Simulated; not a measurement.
# Al chain started as a strip of triangles: period, moment and channels by functional, part 2 of 4

Wanted: the relaxed geometry and the open channels of the Al chain started as a strip of triangles, by several methods.

DFT PBE, plane waves, PAW; relaxation of a chain's period (the session's first sound run).

So far. Step 2 (Relaxation of atoms and period, level PBE, cutoff 420 …): The cell's length comes to 2.453 Å with no moment.

**3. The perfect wire, level PBE, cutoff 420 eV**

This step: DFT PBE, plane waves, PAW; channels and complex bands of a perfect chain.

At the relaxed period the Bloch states of the perfect chain are found at each energy: those that move forward count the open channels, and those that decay describe how a disturbance dies away inside the wire itself. An energy step of 0.035 eV is under the 0.039 eV that the program asks for its thermal average at 300 K.

Input file input.yaml:

```yaml
crystal:
  lattice:
    - [9.0, 0.0, 0.0]
    - [0.0, 7.5, 0.0]
    - [0.0, 0.0, 2.4534154109]
  atoms:
    - { symbol: Al, position: [0.365809532, 0.5, 0.0] }
    - { symbol: Al, position: [0.634190468, 0.5, 0.5] }
kpoints:
  mp_grid: { grid: [1, 1, 33] }
  band_path: { path: ["Γ", Z], npoints: 60 }
scf:
  occupations: { method: fermi_dirac, width: 0.05 }
hamiltonian:
  xc: pbe
output:
  transmission:
    e_range: [-2, 2]
    de: 0.035
    kmesh: [1, 1]
    reduced_basis: true
    leads: [[0, 0]]
  dos: { projected: true, e_range: [-6, 4] }
  write_potential: true
  write_density: true
  volumetric_format: npy
  elf: true
```

Launch:

```bash
dft run input.yaml --threads 4 --pin off --max-ram 8192MiB --backend cpu --events-out ev --progress --plain --runs-dir out
```

Numbers of over 12 decimals in the logs are rounded to 6 here.

Output:

```text
[...]
Crystal: 2 atoms, lattice volume = 165.606 Å³
Basis set: ecut = 420 eV, 3219 PW (Γ)
Bands: 7, of which v1, the nominal top of the filled ones, is band 3 counted from 1 (2 counted from 0)
Symmetry: 8 space group operations
[...]
k-points: 17 of 33
[...]
SCF iter   1: F=—  HF=-1072.826730 eV  |F-HF|=—  |Δ(HF+E_count)|=         —  Δρ=1.84e-3  dr2=1.18e-2  ethr=1.77e-3  ⟨swp⟩=6.9  Hψ=1247  notcnv=0
[...]
SCF iter   6: F=-1072.829585 eV  HF=-1072.829585 eV  |F-HF|=1.47e-9  |Δ(HF+E_count)|=   2.23e-7  Δρ=1.15e-6  dr2=6.00e-9  ethr=1.67e-9  ⟨swp⟩=4.6  Hψ=677  notcnv=0
SCF 1 converged in 6 iterations: F = -1072.829585 eV  dr2 = 6.00e-9
[...]
NSCF: frozen V_eff on 61 k-points
transmission: 4 of 24 steps passed
transmission: 8 of 24 steps passed
[...]
transmission: 24 of 24 steps passed
WARN: The input density's exchange-correlation potential varies sharply where the density is thin. Do not read a vacuum level from v_tot or v_xc, or from such a field of the output density. On a cell that repeats whose density bears no net charge and no dipole along the vacuum's axis use v_es (v_loc + v_h of the components); under efield.dipole_correction with no amplitude use v_es + v_field, which holds any external [...]
SCF converged after 6 iterations
Free energy (F): -1072.829585 eV
[...]
Internal energy: -1072.823374 eV  (E = F + TS)
E sigma→0 (E₀):  -1072.826480 eV
Entropy (-TS):   -0.006212 eV (-3.106 meV/atom)
Fermi energy:    -1.651462 eV
[...]
--- Band table (eV; the first three rows and the last of 17) ---
[...]
--- Transmission ---
  basis      : 595 plane waves across, 4 finite elements along
  points     : 1, standing for a mesh of 1 x 1
  filling    : by the input's occupations and mesh, since the crystals that have channels conduct as metals do. If one of these is a semiconductor, that mesh has misplaced its level
  energies   : 115 from -2.000000 to 1.990000 eV about the Fermi level, 0.035000 eV apart; the leads are filled to 0.000000 eV, and channels, transmission and decay are at -0.005000 eV
  crystal 0  : Al2, at the sites [0, 0], period 2.4534 Å: whole cells are its period
    offset         : up to 0.0000 Å between an atom of the period and one for which it stands
    filled         : 19.1 meV under the level at which it is neutral
    channels       : 2.000000e0 a spin
    conductance    : 2.2957e14 S/m² at 300 K; may be off by some 0.0 % by where its bands' edges are placed, 0.0 % from the distance to neutral
```

It took 29 s on 4 threads of Arm Neoverse N1, shared host; peak memory 0.53 GiB; 97 s of CPU time.

The column dr2 measures how far the density is from self-consistency, as an energy; F and HF (Harris–Foulkes) agree once it is small.

This step gave:

- energy at zero smearing: -1072.8265 eV
- channels at the energy nearest the Fermi level, one spin: 2
- conductance of the lead as this run defines it: 2.000 G₀
- band gap: 0 eV

The open channels of the lead, one spin by energy, zero at the Fermi level:

| energy (eV) | open channels of the lead, one spin |
| --- | --- |
| -2.00 | 2 |
| -1.90 | 2 |
| -1.79 | 2 |
| -1.69 | 2 |
| -1.58 | 2 |
| -1.48 | 1 |
| -1.37 | 1 |
| -1.23 | 2 |
| -1.12 | 2 |
| -1.02 | 2 |
| -0.92 | 2 |
| -0.81 | 2 |
| -0.70 | 2 |
| -0.60 | 2 |
| -0.49 | 2 |
| -0.39 | 2 |
| -0.28 | 2 |
| -0.18 | 2 |
| -0.07 | 2 |
| -0.01 | 2 |
| 0.07 | 2 |
| 0.17 | 2 |
| 0.28 | 2 |
| 0.38 | 2 |
| 0.48 | 4 |
| 0.59 | 4 |
| 0.69 | 4 |
| 0.80 | 4 |
| 0.91 | 4 |
| 1.01 | 5 |
| 1.11 | 5 |
| 1.22 | 5 |
| 1.36 | 5 |
| 1.47 | 5 |
| 1.57 | 5 |
| 1.68 | 5 |
| 1.78 | 5 |
| 1.89 | 5 |
| 1.99 | 5 |

The slowest values at each energy, most degenerate partners merged, listed up to 1.5 1/Å. Table of Im kz of the slowest decaying states by energy, zero at the Fermi level:

| energy (eV) | decay 1 (Å⁻¹) | decay 2 (Å⁻¹) | decay 3 (Å⁻¹) | decay 4 (Å⁻¹) |
| --- | --- | --- | --- | --- |
| -2.000 | 0.375 | 0.426 | 0.908 | 1.12 |
| -1.790 | 0.286 | 0.349 | 0.874 | 1.10 |
| -1.615 | 0.181 | 0.267 | 0.846 | 1.08 |
| -1.405 | 0.0591 | 0.108 | 0.810 | 1.05 |
| -1.195 | 0.0891 | 0.772 | 1.03 | 1.15 |
| -0.985 | 0.105 | 0.733 | 1.000 | 1.12 |
| -0.810 | 0.112 | 0.698 | 0.976 | 1.10 |
| -0.600 | 0.116 | 0.654 | 0.948 | 1.08 |
| -0.390 | 0.114 | 0.607 | 0.918 | 1.05 |
| -0.215 | 0.108 | 0.565 | 0.893 | 1.03 |
| -0.005 | 0.0965 | 0.510 | 0.861 | 0.999 |
| 0.205 | 0.0764 | 0.447 | 0.829 | 0.970 |
| 0.415 | 0.0368 | 0.375 | 0.794 | 0.941 |
| 0.590 | 0.302 | 0.765 | 0.915 | 0.968 |
| 0.800 | 0.178 | 0.728 | 0.883 | 0.939 |
| 1.010 | 0.689 | 0.850 | 0.908 | 0.962 |
| 1.185 | 0.654 | 0.821 | 0.882 | 0.937 |
| 1.395 | 0.610 | 0.785 | 0.849 | 0.907 |
| 1.605 | 0.563 | 0.747 | 0.816 | 0.876 |
| 1.815 | 0.510 | 0.707 | 0.780 | 0.844 |

The electronic bands at the labelled points (eV, zero at the Fermi level):

| point | band 1 | band 2 | band 3 | band 4 | band 5 | band 6 | band 7 |
| --- | --- | --- | --- | --- | --- | --- | --- |
| Γ | -8.11 | -5.07 | -1.50 | -1.36 | 0.91 | 2.79 | 3.53 |
| halfway | -6.61 | -3.60 | -0.04 | 0.07 | 2.36 | 4.03 | 4.25 |
| Z | -2.43 | -2.43 | 1.17 | 1.17 | 4.33 | 4.33 | 4.36 |

The electronic bands as a text plot (rows in eV, shown from -8.0 to 3.5 only):

```
    3.3 |            ********           *******      **   ***
    2.8 |************                  ******          ***
    2.3 |                          ****      ***    **** ***
    1.8 |                   *******             ****        ***
    1.4 |           ********                  ******           **
    0.9 |***********                      *****     ***      ****
    0.4 |                            ******            ******
   -0.1 |                        *****
   -0.6 |                 ********
   -1.0 |       ************
   -1.5 |***********                                 ********
   -2.0 |                                        ****        ***
   -2.5 |                                    ****               *
   -3.0 |                                ****                ***
   -3.4 |                            ****                 ***
   -3.9 |                      ******                  ***
   -4.4 |               *******                     ***
   -4.9 |***************                         ***
   -5.4 |                                    ****
   -5.8 |                                ****
   -6.3 |                            ****
   -6.8 |                        ****
   -7.3 |                 *******
   -7.8 |       **********
         Γ                                                      Z
```

Valence density in the ca plane at fractional y = 0.500, with atoms of Al within 0.2 Å of it. It is the smooth field of the valence electrons, not physical close to the nuclei.

Ten even steps from '0' (0.00 e/Å³) to '9' (0.35 e/Å³), each cell a mean:
```
0000000000000
0000000000000
0000000000000
0000000000000
1111111111111
3333333333333
6665544445566
8886422224688
9986321123689
9886432234688
7777655556777
7777776677777
6667777777766
3346788887643
1224799997422
1224799997422
3345777777543
4444444444444
2222222222222
1111110011111
0000000000000
0000000000000
0000000000000
0000000000000
```
Columns run along c (2.5 Å), rows up along a (9.0 Å). Atoms in or near the plane, at fractional coordinates: Al at (0.00, 0.37), Al at (0.50, 0.63).

Electrostatic potential energy in the ca plane at fractional y = 0.500, with atoms of Al within 0.2 Å of it. With pseudopotentials it is smooth inside the atoms' cores, unlike the true potential.

Values in eV, 24 rows by 13 columns, each cell a mean:
```
  3   3   3   3   3   3   3   3   3   3   3   3   3
  3   3   3   3   3   3   3   3   3   3   3   3   3
  3   3   3   3   2   2   2   2   2   2   3   3   3
  2   2   2   2   2   2   2   2   2   2   2   2   2
  2   2   1   1   0   0   0   0   0   0   1   1   2
  0   0  -1  -2  -4  -5  -6  -6  -5  -4  -2  -1   0
 -2  -3  -5  -9 -14 -17 -18 -18 -17 -14  -9  -5  -3
 -5  -7 -12 -19 -19 -16 -13 -13 -16 -19 -19 -12  -7
 -6  -9 -16 -20 -16  -9  -6  -6  -9 -16 -20 -16  -9
 -5  -7 -13 -19 -19 -15 -12 -12 -15 -19 -19 -13  -7
 -3  -4  -6 -10 -14 -17 -18 -18 -17 -14 -10  -6  -4
 -4  -4  -4  -5  -5  -6  -7  -7  -6  -5  -5  -4  -4
-13 -12 -11  -8  -5  -4  -3  -3  -4  -5  -8 -11 -12
-17 -18 -19 -18 -12  -7  -4  -4  -7 -12 -18 -19 -18
 -7  -8 -13 -19 -19 -11  -7  -7 -11 -19 -19 -13  -8
 -7  -9 -14 -20 -18 -11  -7  -7 -11 -18 -20 -14  -9
-18 -19 -20 -17 -11  -6  -4  -4  -6 -11 -17 -20 -19
-12 -11  -9  -6  -4  -2  -1  -1  -2  -4  -6  -9 -11
 -2  -2  -2  -1   0   1   1   1   1   0  -1  -2  -2
  1   1   1   1   2   2   2   2   2   2   1   1   1
  2   2   2   2   2   2   3   3   2   2   2   2   2
  3   3   3   3   3   3   3   3   3   3   3   3   3
  3   3   3   3   3   3   3   3   3   3   3   3   3
  3   3   3   3   3   3   3   3   3   3   3   3   3
```
Columns run along c (2.5 Å; values clipped at the 3rd and 97th percentile), rows up along a (9.0 Å). Atoms in or near the plane, at fractional coordinates: Al at (0.00, 0.37), Al at (0.50, 0.63).

ELF in the ca plane at fractional y = 0.500, with atoms of Al within 0.2 Å of it. It is the smooth field of the valence electrons, not physical close to the nuclei.

Values, 24 rows by 13 columns, each cell a mean:
```
0.04 0.04 0.04 0.04 0.04 0.04 0.04 0.04 0.04 0.04 0.04 0.04 0.04
0.13 0.13 0.13 0.13 0.13 0.13 0.14 0.14 0.13 0.13 0.13 0.13 0.13
0.34 0.34 0.34 0.34 0.34 0.34 0.33 0.33 0.34 0.34 0.34 0.34 0.34
0.60 0.60 0.59 0.58 0.57 0.56 0.56 0.56 0.56 0.57 0.58 0.59 0.60
0.79 0.79 0.78 0.77 0.75 0.74 0.73 0.73 0.74 0.75 0.77 0.78 0.79
0.90 0.89 0.88 0.86 0.84 0.81 0.78 0.78 0.81 0.84 0.86 0.88 0.89
0.94 0.93 0.92 0.89 0.80 0.62 0.49 0.49 0.62 0.80 0.89 0.92 0.93
0.94 0.93 0.91 0.75 0.35 0.09 0.14 0.14 0.09 0.35 0.75 0.91 0.93
0.89 0.91 0.81 0.50 0.02 0.20 0.51 0.51 0.20 0.02 0.50 0.81 0.91
0.84 0.82 0.76 0.51 0.18 0.06 0.09 0.09 0.06 0.18 0.51 0.76 0.82
0.75 0.74 0.72 0.66 0.55 0.43 0.37 0.37 0.43 0.55 0.66 0.72 0.74
0.70 0.70 0.69 0.69 0.68 0.68 0.67 0.67 0.68 0.68 0.69 0.69 0.70
0.56 0.58 0.62 0.67 0.70 0.71 0.72 0.72 0.71 0.70 0.67 0.62 0.58
0.13 0.15 0.25 0.48 0.69 0.77 0.79 0.79 0.77 0.69 0.48 0.25 0.15
0.37 0.25 0.02 0.23 0.66 0.84 0.87 0.87 0.84 0.66 0.23 0.02 0.25
0.39 0.24 0.04 0.35 0.79 0.91 0.93 0.93 0.91 0.79 0.35 0.04 0.24
0.18 0.25 0.48 0.78 0.91 0.94 0.94 0.94 0.94 0.91 0.78 0.48 0.25
0.71 0.75 0.82 0.87 0.90 0.91 0.92 0.92 0.91 0.90 0.87 0.82 0.75
0.77 0.78 0.79 0.81 0.83 0.84 0.85 0.85 0.84 0.83 0.81 0.79 0.78
0.65 0.65 0.66 0.67 0.69 0.69 0.70 0.70 0.69 0.69 0.67 0.66 0.65
0.44 0.44 0.45 0.45 0.45 0.46 0.46 0.46 0.46 0.45 0.45 0.45 0.44
0.22 0.22 0.22 0.22 0.22 0.22 0.22 0.22 0.22 0.22 0.22 0.22 0.22
0.07 0.07 0.07 0.07 0.07 0.07 0.07 0.07 0.07 0.07 0.07 0.07 0.07
0.03 0.03 0.03 0.03 0.03 0.03 0.03 0.03 0.03 0.03 0.03 0.03 0.03
```
Columns run along c (2.5 Å), rows up along a (9.0 Å). Atoms in or near the plane, at fractional coordinates: Al at (0.00, 0.37), Al at (0.50, 0.63).

By hand: the program gives 2.2957 × 10^14 S/m² over the cell's cross-section of 67.50 Å² = 6.750 × 10^-19 m², so one cell conducts 1.550 × 10^-4 S. Divided by G0 = 2e²/h = 7.748 × 10^-5 S this is 2.00 G0, a resistance of 6.45 kΩ.

At the computed energy nearest the Fermi level there are 2 channels a spin, and the thermal average gives 2.00 G₀.

**4. Relaxation of atoms and period**

This step: DFT LDA, plane waves, PAW; relaxation of a chain's period.

The relaxation is repeated under another functional. LDA has no gradient terms and tends to overbind, so it marks the short end of the likely bond lengths.

Input file input.yaml:

```yaml
crystal:
  lattice:
    - [9.0, 0.0, 0.0]
    - [0.0, 7.5, 0.0]
    - [0.0, 0.0, 2.36797]
  atoms:
    - { symbol: Al, position: [0.387604444, 0.5, 0.0], spin: 0.5 }
    - { symbol: Al, position: [0.612395556, 0.5, 0.5], spin: 0.5 }
magnetization:
  spin_polarized: true
kpoints:
  mp_grid: { grid: [1, 1, 34] }
scf:
  occupations: { method: fermi_dirac, width: 0.05 }
hamiltonian:
  xc: lda
relax:
  cell: { fix: [a, b, alpha, beta, gamma] }
  max_steps: 60
```

Output:

```text
[...]
Crystal: 2 atoms, lattice volume = 159.838 Å³
Basis set: ecut = 420 eV, 3085 PW (Γ)
Bands: 8, of which v1, the nominal top of the filled ones, is band 3 counted from 1 (2 counted from 0)
Symmetry: 8 space group operations
[...]
k-points: 18 of 34
[...]
Starting moments: Σ|m| = 1 μB on 2 of 2 sites
[...]
0.000000       0.257886       0.000000
        0.000000       0.000000       0.007602
  P = ⅓ Tr σ = -0.0964 GPa (-0.964 kbar)
--- Relaxed structure (6 steps of the walk, 6 accepted, 1 SCFs on fresh bases) ---
[...]
cell:  # Å, volume = 163.8307 Å³
    - [9.0, 0.0, 0.0]
    - [0.0, 7.5, 0.0]
    - [0.0, 0.0, 2.427122]
  atoms:
    - { symbol: Al, position: [0.367858, 0.5, 0.0] }
    - { symbol: Al, position: [0.632142, 0.5, 0.5] }
[key lines of the parts left out:]
SCF converged after 6 iterations
Magnetization: 0.0000 μB (3.0000 up, 3.0000 down)
Free energy (F): -1023.251108 eV
Fermi energy:    -1.773908 eV
```

Elapsed: 11 s, on 4 threads; peak memory 0.35 GiB; 38 s of CPU time.

Relaxation path:

| step | energy less that of the first step (eV) | largest force component (eV/Å) | pressure (GPa) | volume (Å³) |
| --- | --- | --- | --- | --- |
| 1 | 0.0000 | 2.7207 | 3.13 | 159.84 |
| 2 | -0.3182 | 1.1659 | 1.27 | 162.39 |
| 3 | -0.4121 | 0.4454 | 0.34 | 163.78 |
| 4 | -0.4316 | 0.1127 | -0.21 | 163.84 |
| 5 | -0.4332 | 0.0261 | -0.07 | 163.82 |
| 6 | -0.4332 | 0.0002 | -0.10 | 163.83 |
| 7* | -0.4337 | 0.0003 | -0.10 | 163.83 |

Relaxation steps marked * repeat the geometry before them on a plane-wave basis chosen anew for their cell, so energy and pressure can jump there.

Forces are held to the 8 operations that the run works with; a distortion that breaks them can't arise in this run.

| cell as run | before | after | change |
| --- | --- | --- | --- |
| c (Å) | 2.368 | 2.427 | +2.5 % |

The atoms that moved most (Å, along periodic axes as changes of fractional coordinates times the final cell, across vacuum about the mean position):

```
atom      dx     dy     dz  length
 Al1  -0.178  0.000  0.000   0.178
 Al2   0.178  0.000  0.000   0.178
```

The relaxed structure:

```xyz
2
Lattice="9.0000 0.0000 0.0000 0.0000 7.5000 0.0000 0.0000 0.0000 2.4271" Properties=species:S:1:pos:R:3
Al    3.3107    3.7500    0.0000
Al    5.6893    3.7500    1.2136
```

The cell's length comes to 2.427 Å, -1.1 % against the first run, with no moment.

**5. The wire at its relaxed period, level LDA, cutoff 420 eV**

This step: DFT LDA, plane waves, PAW; channels and complex bands of a perfect chain.

The channels are counted again under LDA, at the period that it gave.

Input file input.yaml:

```yaml
crystal:
  lattice:
    - [9.0, 0.0, 0.0]
    - [0.0, 7.5, 0.0]
    - [0.0, 0.0, 2.4271221054]
  atoms:
    - { symbol: Al, position: [0.36785805, 0.5, 0.0] }
    - { symbol: Al, position: [0.63214195, 0.5, 0.5] }
kpoints:
  mp_grid: { grid: [1, 1, 33] }
  band_path: { path: ["Γ", Z], npoints: 60 }
scf:
  occupations: { method: fermi_dirac, width: 0.05 }
hamiltonian:
  xc: lda
output:
  transmission:
    e_range: [-2, 2]
    de: 0.035
    kmesh: [1, 1]
    reduced_basis: true
    leads: [[0, 0]]
  dos: { projected: true, e_range: [-6, 4] }
```

Output:

```text
[...]
Crystal: 2 atoms, lattice volume = 163.831 Å³
Basis set: ecut = 420 eV, 3183 PW (Γ)
Bands: 7, of which v1, the nominal top of the filled ones, is band 3 counted from 1 (2 counted from 0)
Symmetry: 8 space group operations
[...]
k-points: 17 of 33
[...]
Fermi energy:    -1.783803 eV
[...]
--- Band table (eV; the first three rows and the last of 17) ---
[...]
--- Transmission ---
  basis      : 595 plane waves across, 3 finite elements along
  points     : 1, standing for a mesh of 1 x 1
[...]
crystal 0  : Al2, at the sites [0, 0], period 2.4271 Å: whole cells are its period
[...]
filled         : 5.3 meV under the level at which it is neutral
    channels       : 2.000000e0 a spin
[...]
[key lines of the parts left out:]
SCF converged after 6 iterations
Free energy (F): -1023.251099 eV
```

Run time: 22 s. Hardware: 4 threads; peak memory 0.49 GiB.

At the computed energy nearest the Fermi level there are 2 channels a spin, and the thermal average gives 2.00 G₀.

**6. Relaxation of atoms and period, cutoff 500 eV**

This step: DFT r2SCAN, plane waves, PAW; relaxation of a chain's period.

The relaxation is repeated under another functional. r2SCAN also reads the kinetic-energy density; it often gives larger moments and wider gaps than PBE, at a higher cost. Against the first PBE run of this kind, the cutoff is 500 eV against 420.

Input file input.yaml:

```yaml
crystal:
  lattice:
    - [9.0, 0.0, 0.0]
    - [0.0, 7.5, 0.0]
    - [0.0, 0.0, 2.36797]
  atoms:
    - { symbol: Al, position: [0.387604444, 0.5, 0.0], spin: 0.5 }
    - { symbol: Al, position: [0.612395556, 0.5, 0.5], spin: 0.5 }
magnetization:
  spin_polarized: true
kpoints:
  mp_grid: { grid: [1, 1, 34] }
scf:
  occupations: { method: fermi_dirac, width: 0.05 }
hamiltonian:
  xc: r2scan
relax:
  cell: { fix: [a, b, alpha, beta, gamma] }
  max_steps: 60
```

Output:

```text
[...]
Crystal: 2 atoms, lattice volume = 159.838 Å³
Basis set: ecut = 500 eV, 4075 PW (Γ), exchange–correlation on 288×240×72 points (64 copies of the dense FFT grid, shifted against one another)
Bands: 8, of which v1, the nominal top of the filled ones, is band 3 counted from 1 (2 counted from 0)
Symmetry: 8 space group operations
[...]
0.000000       0.237138       0.000000
        0.000000       0.000000      -0.000558
  P = ⅓ Tr σ = -0.0994 GPa (-0.994 kbar)
--- Relaxed structure (6 steps of the walk, 6 accepted, 1 SCFs on fresh bases) ---
[...]
cell:  # Å, volume = 165.0319 Å³
    - [9.0, 0.0, 0.0]
    - [0.0, 7.5, 0.0]
    - [0.0, 0.0, 2.444917]
  atoms:
    - { symbol: Al, position: [0.367187, 0.5, 0.0] }
    - { symbol: Al, position: [0.632813, 0.5, 0.5] }
[key lines of the parts left out:]
SCF converged after 6 iterations
Magnetization: 0.0000 μB (3.0000 up, 3.0000 down)
Free energy (F): -1078.530095 eV
Fermi energy:    -1.710008 eV
```

Wall time 62 s (4 threads); peak memory 0.75 GiB; 4 min of CPU time.

The steps of the relaxation:

```
step  energy less that of the first step (eV)  largest force component (eV/Å)  pressure (GPa)  volume (Å³)
   1                                   0.0000                          2.9833            3.67       159.84
   2                                  -0.3907                          1.1976            1.36       163.37
   3                                  -0.4879                          0.4779            0.37       164.97
   4                                  -0.5091                          0.1401           -0.21       164.94
   5                                  -0.5114                          0.0383           -0.06       165.02
   6                                  -0.5116                          0.0002           -0.10       165.03
  7*                                  -0.5116                          0.0002           -0.10       165.03
```

Relaxation steps marked * repeat the geometry before them on a plane-wave basis chosen anew for their cell, so energy and pressure can jump there.

Forces are held to the 8 operations that the run works with; a distortion that breaks them can't arise in this run.

```
cell as run  before  after  change
      c (Å)   2.368  2.445  +3.2 %
```

The atoms that moved most (Å, along periodic axes as changes of fractional coordinates times the final cell, across vacuum about the mean position):

```
atom      dx     dy     dz  length
 Al1  -0.184  0.000  0.000   0.184
 Al2   0.184  0.000  0.000   0.184
```

The relaxed structure:

```xyz
2
Lattice="9.0000 0.0000 0.0000 0.0000 7.5000 0.0000 0.0000 0.0000 2.4449" Properties=species:S:1:pos:R:3
Al    3.3047    3.7500    0.0000
Al    5.6953    3.7500    1.2225
```

The cell's length comes to 2.445 Å, -0.3 % against the first run, with no moment.

(Continued in part 3 of 4.)

[Logs are printed without paths, hosts, clocks, repeated set-up lines and the standing remarks that a program may print on its own settings, such as how far it seeks lower states.]

[Hosts, paths, dates, database ids (printed as entryN), source tags and the programs' standing remarks are cut or masked in the printed files.]
